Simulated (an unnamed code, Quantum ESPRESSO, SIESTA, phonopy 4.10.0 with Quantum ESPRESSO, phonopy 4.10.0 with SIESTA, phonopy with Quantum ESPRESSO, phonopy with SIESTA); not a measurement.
# LiCdBr3 (Pm-3m): modes at Γ in several programs

Is this structure of LiCdBr3 (Pm-3m) stable at the zone centre, and do the programs agree?

Calculated with Quantum ESPRESSO 7.5; DFT LDA, scalar-relativistic, plane waves, JTH PAW pseudopotentials (first level).

Report form: the programs' logs are mostly left out.

The structure was built from a prototype and need not be the compound's stable phase.

## (1) Starting point

The structure is cubic, space group Pm-3m (No. 221). The conventional cell has a = 5.704 Å, b = 5.704 Å, c = 5.704 Å, α = 90.00°, β = 90.00°, γ = 90.00°. Nearest to Li lie 12 Br at 4.03 Å. Nearest to Cd lie 6 Br at 2.85 Å. Nearest to Br lie 2 Cd at 2.85 Å. Farther neighbours and most contacts between anions are not listed.

## (2) A first look

A cheap run with smearing and empty bands tells whether the crystal has a gap, which sets the smearing width and the k meshes later on.

This step: DFT LDA, scalar-relativistic, plane waves, PAW; PAW set soft_1 (unnamed code).

Contents of input.yaml:

```yaml
crystal:
  lattice:
    - [5.7036, 0.0, 0.0]
    - [0.0, 5.7036, 0.0]
    - [0.0, 0.0, 5.7036]
  atoms:
    - { symbol: Li, position: [0.0, 0.0, 0.0] }
    - { symbol: Cd, position: [0.5, 0.5, 0.5] }
    - { symbol: Br, position: [0.5, 0.5, 0.0] }
    - { symbol: Br, position: [0.5, 0.0, 0.5] }
    - { symbol: Br, position: [0.0, 0.5, 0.5] }
kpoints:
  mp_grid: { grid: [4, 4, 4] }
hamiltonian:
  xc: lda
  pseudopotentials: { kind: paw, paw: { folder: soft_1 }, xc_functional: pbe }
scf:
  occupations: { method: gaussian, width: 0.1 }
output:
  forces: true
  stress: true
  eigenvalues: true
```

Run with:

```sh
$ dft run input.yaml --threads 4 --pin off --max-ram 9216MiB --backend cpu --events-out ev --progress --plain --runs-dir out
```

The job ended after 0.87 s (4 threads of Arm Neoverse V2, shared host; peak memory 0.43 GiB; 2.9 s of CPU time).

Worked out from the results:

| Item | Value |
| --- | --- |
| pressure | -4.266 GPa |
| volume per atom | 37.11 Å³ |
| gap on the k-mesh | 0.2426 eV |

A gap of 0.24 eV on this mesh is too small to trust, so smearing is kept; the start stands at -4.3 GPa.

## (3) Relaxing the cell, Quantum ESPRESSO LDA

A level has its own equilibrium cell, which is sought here; levels that aren't relaxed below take the first one's cell. Plane waves with JTH PAW potentials: the basis doesn't move with the atoms and converges with the cutoff.

This step: DFT LDA, scalar-relativistic, plane waves, JTH PAW pseudopotentials (Quantum ESPRESSO 7.5).

Contents of relax.py:

```python
import os
import numpy as np
from ase.io import read, write
from ase.calculators.espresso import Espresso, EspressoProfile
from ase.constraints import FixSymmetry
from ase.optimize import BFGS
from ase.filters import FrechetCellFilter

def calculator(label):
    return Espresso(profile=EspressoProfile(command='mpirun -n 4 pw.x -nk 4', pseudo_dir=os.path.abspath('pseudo')), directory=label,
                    pseudopotentials={'Li': 'Li.upf', 'Cd': 'Cd.upf', 'Br': 'Br.upf'}, kpts=(6, 6, 6),
                    input_data=dict(ecutwfc=68.0, ecutrho=340.0, occupations='smearing', smearing='fd', degauss=0.00735, conv_thr=1e-10,
                                    mixing_beta=0.7, electron_maxstep=200, tprnfor=True, tstress=True))

atoms = read('POSCAR')
atoms.set_constraint(FixSymmetry(atoms, symprec=1e-3))
atoms.calc = calculator('relax')
opt = BFGS(FrechetCellFilter(atoms), trajectory='relax.traj')
if not opt.run(fmax=0.002, steps=80):
    raise RuntimeError('relaxation not converged')
print('cell', atoms.cell.cellpar().round(4), 'volume per atom', round(atoms.get_volume() / len(atoms), 4))
```

Contents of POSCAR:

```
Li Cd Br
 1.0000000000000000
     5.7035999999999998    0.0000000000000000    0.0000000000000000
     0.0000000000000000    5.7035999999999998    0.0000000000000000
     0.0000000000000000    0.0000000000000000    5.7035999999999998
 Li  Cd  Br 
   1   1   3
Direct
  0.0000000000000000  0.0000000000000000  0.0000000000000000
  0.5000000000000000  0.5000000000000000  0.5000000000000000
  0.5000000000000000  0.5000000000000000  0.0000000000000000
  0.5000000000000000  0.0000000000000000  0.5000000000000000
  0.0000000000000000  0.5000000000000000  0.5000000000000000
```

Run with:

```sh
$ python relax.py
```

The steps of the relaxation:

```
step  energy less that of the first step (eV)  volume (Å³)
   1                                   0.0000       185.54
   2                                  -0.0410       183.98
   3                                  -0.4730       163.18
   4                                  -0.5506       146.61
   5                                  -0.5643       151.41
   6                                  -0.5645       150.91
```

```
conventional cell, symmetrised  before  after   change
                         a (Å)   5.704  5.324   -6.7 %
                         b (Å)   5.704  5.324   -6.7 %
                         c (Å)   5.704  5.324   -6.7 %
              volume (Å³/atom)   37.11  30.18  -18.7 %
```

The relaxed structure:

```xyz
5
Lattice="5.3240 0.0000 0.0000 0.0000 5.3240 0.0000 0.0000 0.0000 5.3240" Properties=species:S:1:pos:R:3 pbc="T T T"
Li    0.0000    0.0000    0.0000
Cd    2.6620    2.6620    2.6620
Br    2.6620    2.6620    0.0000
Br    2.6620    0.0000    2.6620
Br    0.0000    2.6620    2.6620
```

Worked out from the results:

| Item | Value |
| --- | --- |
| volume per atom | 30.18 Å³ |

The cutoff is raised for this step, since the stress converges more slowly than the forces and a low one would shrink the cell.

## (4) Displaced cells, Quantum ESPRESSO LDA (own cell)

At the zone centre all cells move alike, so single atoms of the unit cell are moved, by 0.01 Å along the few directions that symmetry leaves unlike.

Contents of forces.py:

```python
import os
import numpy as np
from ase.io import read, write
from ase.calculators.espresso import Espresso, EspressoProfile
from glob import glob

def calculator(label):
    return Espresso(profile=EspressoProfile(command='mpirun -n 4 pw.x -nk 4', pseudo_dir=os.path.abspath('pseudo')), directory=label,
                    pseudopotentials={'Li': 'Li.upf', 'Cd': 'Cd.upf', 'Br': 'Br.upf'}, kpts=(6, 6, 6),
                    input_data=dict(ecutwfc=50.0, ecutrho=250.0, occupations='smearing', smearing='fd', degauss=0.00735, conv_thr=1e-10,
                                    mixing_beta=0.7, electron_maxstep=200, tprnfor=True, tstress=False))

forces = []
for name in sorted(glob('POSCAR-*')):
    atoms = read(name, format='vasp')
    atoms.calc = calculator(name.replace('POSCAR', 'disp'))
    forces.append(atoms.get_forces())
    print(name, 'energy', round(atoms.get_potential_energy(), 6), 'eV  largest force', round(float(abs(forces[-1]).max()), 5), 'eV/A', flush=True)
np.save('forces.npy', np.array(forces))
```

Contents of POSCAR:

```
Li Cd Br
 1.0000000000000000
     5.3240498999999994    0.0000000000000000    0.0000000000000000
     0.0000000000000000    5.3240498999999994    0.0000000000000000
     0.0000000000000000    0.0000000000000000    5.3240498999999994
 Li  Cd  Br 
   1   1   3
Direct
  0.0000000000000000  0.0000000000000000  0.0000000000000000
  0.5000000000000000  0.5000000000000000  0.5000000000000000
  0.5000000000000000  0.5000000000000000  0.0000000000000000
  0.5000000000000000  0.0000000000000000  0.5000000000000000
  0.0000000000000000  0.5000000000000000  0.5000000000000000
```

Contents of displace.py:

```python
import phonopy
from phonopy.interface.calculator import read_crystal_structure, write_supercells_with_displacements

cell, info = read_crystal_structure('POSCAR', interface_mode='vasp')
ph = phonopy.Phonopy(cell, supercell_matrix=[1, 1, 1], primitive_matrix='P')
ph.generate_displacements(distance=0.01)
write_supercells_with_displacements('vasp', ph.supercell, ph.supercells_with_displacements)
ph.save('phonopy_disp.yaml')
print(len(ph.supercells_with_displacements), 'displaced supercells of', len(ph.supercell), 'atoms')
```

Run with:

```sh
$ python displace.py
$ python forces.py
```

The largest force components lie between 0.0073 and 0.054 eV/Å. The forces are taken at 50 Ry, well under the cutoff of the relaxation, so they carry a larger basis error.

## (5) Force constants by phonopy, Quantum ESPRESSO LDA (own cell)

Forces over shifts give the constants, symmetry fills in the rest, and the drift of the forces is removed so that the acoustic modes vanish at Γ.

Contents of phonons.py:

```python
import numpy as np
import phonopy

ph = phonopy.load('phonopy_disp.yaml', produce_fc=False, is_nac=False)
f = np.load('forces.npy')
ph.forces = f - f.mean(axis=1, keepdims=True)
ph.produce_force_constants()
ph.symmetrize_force_constants()
ph.run_qpoints([[0, 0, 0]])
print('THz', np.round(ph.qpoints.frequencies[0], 3))
ph.set_irreps([0, 0, 0], degeneracy_tolerance=0.05)
ph.show_irreps()
```

Run with:

```sh
$ python phonons.py
```

Numbers from this step:

- highest optical zone-centre mode (no LO-TO term): 191.4 cm⁻¹
- lowest optical zone-centre mode: -175.2 cm⁻¹

No LO-TO term; unit eigenvectors of the mass-weighted matrix. Modes at Γ, with each element's share of the kinetic energy (negative means imaginary):

```
mode  frequency (cm⁻¹)  symmetry  Li %  Cd %  Br %
   1            -175.2       T1u    94     0     6
   2            -175.2       T1u    94     0     6
   3            -175.2       T1u    94     0     6
   4             -38.9       T2u     0     0   100
   5             -38.9       T2u     0     0   100
   6             -38.9       T2u     0     0   100
   7               0.0       T1u     2    31    67
   8               0.0       T1u     2    31    67
   9               0.0       T1u     2    31    67
  10              37.1       T1u     4    42    54
  11              37.1       T1u     4    42    54
  12              37.1       T1u     4    42    54
  13             191.4       T1u     0    26    74
  14             191.4       T1u     0    26    74
  15             191.4       T1u     0    26    74
```

Displacements in mode 1 (-175.2 cm⁻¹), the largest set to 1:
```
Li1  0.00  1.00 -0.79
Cd2  0.00  0.01 -0.01
Br3  0.00 -0.05  0.00
Br4  0.00  0.00  0.04
Br5  0.00 -0.05  0.04
```

Displacements in mode 15 (191.4 cm⁻¹), the largest set to 1:
```
Li1  0.00 -0.08 -0.01
Cd2  0.00 -0.51 -0.05
Br3  0.00 -0.14  0.10
Br4  0.00  1.00 -0.01
Br5  0.00 -0.14 -0.01
```

The lowest optical mode at Γ is imaginary, 175i cm⁻¹.

## (6) The level's own cell, SIESTA LDA DZP

A level has its own equilibrium cell, which is sought here; levels that aren't relaxed below take the first one's cell. Strictly confined atomic orbitals (DZP) keep the basis small; forces then carry an error of the basis and a ripple from the real-space grid.

This step: DFT LDA, numerical atomic orbitals (DZP), PseudoDojo norm-conserving pseudopotentials converted to PSML (SIESTA 5.4.2).

Contents of relax.py:

```python
import os
import numpy as np
from ase.io import read, write
from ase.units import Rydberg
from ase.calculators.siesta import Siesta
from ase.calculators.siesta.parameters import Species
from ase.constraints import FixSymmetry
from ase.optimize import BFGS
from ase.filters import FrechetCellFilter

def calculator(label):
    return Siesta(label='siesta', directory=label, command='mpirun -n 4 siesta < PREFIX.fdf > PREFIX.out', xc='PW92', basis_set='DZP',
                  energy_shift=0.002 * Rydberg, mesh_cutoff=800 * Rydberg, spin='non-polarized', pseudo_path=os.path.abspath('pseudo'), symlink_pseudos=True,
                  species=[Species(symbol=e, basis_set='DZP', pseudopotential=e + '.psml') for e in ['Li', 'Cd', 'Br']],
                  fdf_arguments={'kgrid.MonkhorstPack': ['6 0 0 0.0', '0 6 0 0.0', '0 0 6 0.0'], 'SCF.DM.Tolerance': 1e-6, 'MaxSCFIterations': 200, 'SCF.MustConverge': True,
                                 'ElectronicTemperature': '0.1 eV', 'SCF.Mixer.Weight': 0.2, 'SCF.Mixer.History': 8, 'Diag.ParallelOverK': True, 'PAO.Polarization.NonPerturbative': True,
                                 'Grid.CellSampling': ['0.5 0.5 0.0', '0.5 0.0 0.5', '0.0 0.5 0.5']})

atoms = read('POSCAR')
atoms.set_constraint(FixSymmetry(atoms, symprec=1e-3))
atoms.calc = calculator('relax')
opt = BFGS(FrechetCellFilter(atoms), trajectory='relax.traj')
if not opt.run(fmax=0.002, steps=80):
    raise RuntimeError('relaxation not converged')
print('cell', atoms.cell.cellpar().round(4), 'volume per atom', round(atoms.get_volume() / len(atoms), 4))
```

POSCAR is that of step 4.

Run with:

```sh
$ python relax.py
```

Relaxation path:

```
step  energy less that of the first step (eV)  volume (Å³)
   1                                   0.0000       150.91
   2                                  -0.0001       150.98
   3                                  -0.0009       152.00
```

```
conventional cell, symmetrised  before  after  change
                         a (Å)   5.324  5.337  +0.2 %
                         b (Å)   5.324  5.337  +0.2 %
                         c (Å)   5.324  5.337  +0.2 %
              volume (Å³/atom)   30.18  30.40  +0.7 %
```

Final coordinates:

```
Li Cd Br
1.0
     5.33686    0.00000    0.00000
     0.00000    5.33686    0.00000
     0.00000    0.00000    5.33686
Li Cd Br
1 1 3
Direct
  0.00000 0.00000 0.00000
  0.50000 0.50000 0.50000
  0.50000 0.50000 0.00000
  0.50000 0.00000 0.50000
  0.00000 0.50000 0.50000
```

Worked out from the results:

```
volume per atom : 30.40 Å³
```

Its volume is 0.7 % above that of the first level.

## (7) Forces on displaced atoms, SIESTA LDA DZP (own cell)

Contents of forces.py:

```python
import os
import numpy as np
from ase.io import read, write
from ase.units import Rydberg
from ase.calculators.siesta import Siesta
from ase.calculators.siesta.parameters import Species
from glob import glob

def calculator(label):
    return Siesta(label='siesta', directory=label, command='mpirun -n 4 siesta < PREFIX.fdf > PREFIX.out', xc='PW92', basis_set='DZP',
                  energy_shift=0.002 * Rydberg, mesh_cutoff=800 * Rydberg, spin='non-polarized', pseudo_path=os.path.abspath('pseudo'), symlink_pseudos=True,
                  species=[Species(symbol=e, basis_set='DZP', pseudopotential=e + '.psml') for e in ['Li', 'Cd', 'Br']],
                  fdf_arguments={'kgrid.MonkhorstPack': ['6 0 0 0.0', '0 6 0 0.0', '0 0 6 0.0'], 'SCF.DM.Tolerance': 1e-6, 'MaxSCFIterations': 200, 'SCF.MustConverge': True,
                                 'ElectronicTemperature': '0.1 eV', 'SCF.Mixer.Weight': 0.2, 'SCF.Mixer.History': 8, 'Diag.ParallelOverK': True, 'PAO.Polarization.NonPerturbative': True,
                                 'Grid.CellSampling': ['0.5 0.5 0.0', '0.5 0.0 0.5', '0.0 0.5 0.5']})

forces = []
for name in sorted(glob('POSCAR-*')):
    atoms = read(name, format='vasp')
    atoms.calc = calculator(name.replace('POSCAR', 'disp'))
    forces.append(atoms.get_forces())
    print(name, 'energy', round(atoms.get_potential_energy(), 6), 'eV  largest force', round(float(abs(forces[-1]).max()), 5), 'eV/A', flush=True)
np.save('forces.npy', np.array(forces))
```

Contents of POSCAR:

```
Li Cd Br
 1.0000000000000000
     5.3368570999999978    0.0000000000000000    0.0000000000000000
     0.0000000000000000    5.3368570999999978    0.0000000000000000
     0.0000000000000000    0.0000000000000000    5.3368570999999978
 Li  Cd  Br 
   1   1   3
Direct
  0.0000000000000000  0.0000000000000000  0.0000000000000000
  0.5000000000000000  0.5000000000000000  0.5000000000000000
  0.5000000000000000  0.5000000000000000  0.0000000000000000
  0.5000000000000000  0.0000000000000000  0.5000000000000000
  0.0000000000000000  0.5000000000000000  0.5000000000000000
```

displace.py is that of step 4.

Run with:

```sh
$ python displace.py
$ python forces.py
```

Numbers from this step:

- net force left over, by displaced cell: 0, 2.00e-5, 1.00e-5 eV/Å

The largest force components lie between 0.0070 and 0.059 eV/Å.

## (8) Force constants by phonopy, SIESTA LDA DZP (own cell)

phonons.py is that of step 5.

Run with:

```sh
$ python phonons.py
```

Worked out from the results:

```yaml
highest_optical_zone_centre_mode_no_lo_to_term: 199.3 cm⁻¹
lowest_optical_zone_centre_mode: -171.5 cm⁻¹
```

No LO-TO term; unit eigenvectors of the mass-weighted matrix. The modes at Γ (shares of kinetic energy by element, %) (negative means imaginary):

```
mode  frequency (cm⁻¹)  symmetry  Li %  Cd %  Br %
   1            -171.5       T1u    94     0     6
   2            -171.5       T1u    94     0     6
   3            -171.5       T1u    94     0     6
   4             -37.7       T2u     0     0   100
   5             -37.7       T2u     0     0   100
   6             -37.7       T2u     0     0   100
   7               0.0       T1u     2    31    67
   8               0.0       T1u     2    31    67
   9               0.0       T1u     2    31    67
  10              35.5       T1u     4    42    54
  11              35.5       T1u     4    42    54
  12              35.5       T1u     4    42    54
  13             199.3       T1u     0    27    73
  14             199.3       T1u     0    27    73
  15             199.3       T1u     0    27    73
```

The highest optical mode goes from 191 cm⁻¹ in the first level to 199 cm⁻¹, in a cell 0.7 % larger.

## (9) Side by side: Quantum ESPRESSO LDA JTH PAW 50 (own cell) and SIESTA LDA DZP (own cell)

Both runs label their modes, so like is set beside like.

Worked out from the results:

* root-mean-square difference: 4.5 cm⁻¹
* largest difference: 7.97 cm⁻¹

Optical modes, paired by symmetry label. Frequencies side by side, by row:

```
q (reciprocal lattice)  mode  Quantum ESPRESSO LDA JTH PAW 50 (own cell) (cm⁻¹)  SIESTA LDA DZP (own cell) (cm⁻¹)
                 0 0 0     1                                             -175.2                            -171.5
                 0 0 0     2                                             -175.2                            -171.5
                 0 0 0     3                                             -175.2                            -171.5
                 0 0 0     4                                             -38.93                             -37.7
                 0 0 0     5                                             -38.93                             -37.7
                 0 0 0     6                                             -38.93                             -37.7
                 0 0 0    10                                              37.08                             35.48
                 0 0 0    11                                              37.08                             35.48
                 0 0 0    12                                              37.08                             35.48
                 0 0 0    13                                              191.4                             199.3
                 0 0 0    14                                              191.4                             199.3
                 0 0 0    15                                              191.4                             199.3
```

The largest difference on the solved modes is 8.0 cm⁻¹, 4.2 % of the first level's highest frequency, on a mode that goes from 191 to 199 cm⁻¹.

## (10) The ladder

Results are set side by side.

Optical modes at the zone centre, no LO-TO term. Levels:

```
                                     level  volume (Å³/atom)  highest (cm⁻¹)  median (cm⁻¹)  lowest optical (cm⁻¹)  imaginary modes
Quantum ESPRESSO LDA JTH PAW 50 (own cell)             30.18           191.4           -0.9                 -175.2                6
                 SIESTA LDA DZP (own cell)              30.4           199.3           -1.1                 -171.5                6
```

The highest mode spans 191.4 to 199.3 cm⁻¹ over the rows.

## (11) Summary of results

```
space group after relaxation                                                : Pm-3m
highest and lowest optical mode, Quantum ESPRESSO LDA JTH PAW 50 (own cell) : 191 and -175 cm⁻¹
highest and lowest optical mode, SIESTA LDA DZP (own cell)                  : 199 and -172 cm⁻¹
highest optical zone-centre mode (no LO-TO term) (first level)              : 191.4 cm⁻¹
```

With Quantum ESPRESSO LDA the optical modes of LiCdBr3 at the zone centre run from 175i to 191 cm⁻¹, so the structure is a saddle point at this level. Without the LO-TO term the highest polar mode is the transverse one. Each in its own relaxed cell, SIESTA LDA DZP misses Quantum ESPRESSO LDA JTH PAW 50 by 2.4 % of its highest frequency (root mean square). Imaginary modes count as negative numbers here; near zero a small change of the force constants moves a frequency far, so these shares overstate differences in soft modes and another measure could rank the levels otherwise. Every level has imaginary modes at the zone centre, so this structure is a saddle point. No LO-TO term was added to the displaced-cell results, so polar modes near Γ lack their splitting. These are harmonic frequencies at zero temperature: anharmonic shifts and linewidths and thermal expansion are left out. The unnamed code's run uses PAW files made for PBE under another functional. The structure is a hypothetical one, built on a prototype. The electrons are smeared by 0.1 eV in the forces, which acts like an electron temperature; in a metal or semimetal, modes can move by several per cent with it and with the k mesh.

[Host names and launcher messages were left out of these logs when they were recorded.]

[Logs are printed without paths, hosts, clocks, repeated set-up lines and the standing remarks that a program may print on its own settings, such as how far it seeks lower states.]

[Hosts, paths, dates, database ids (printed as entryN), source tags and the programs' standing remarks are cut or masked in the printed files.]
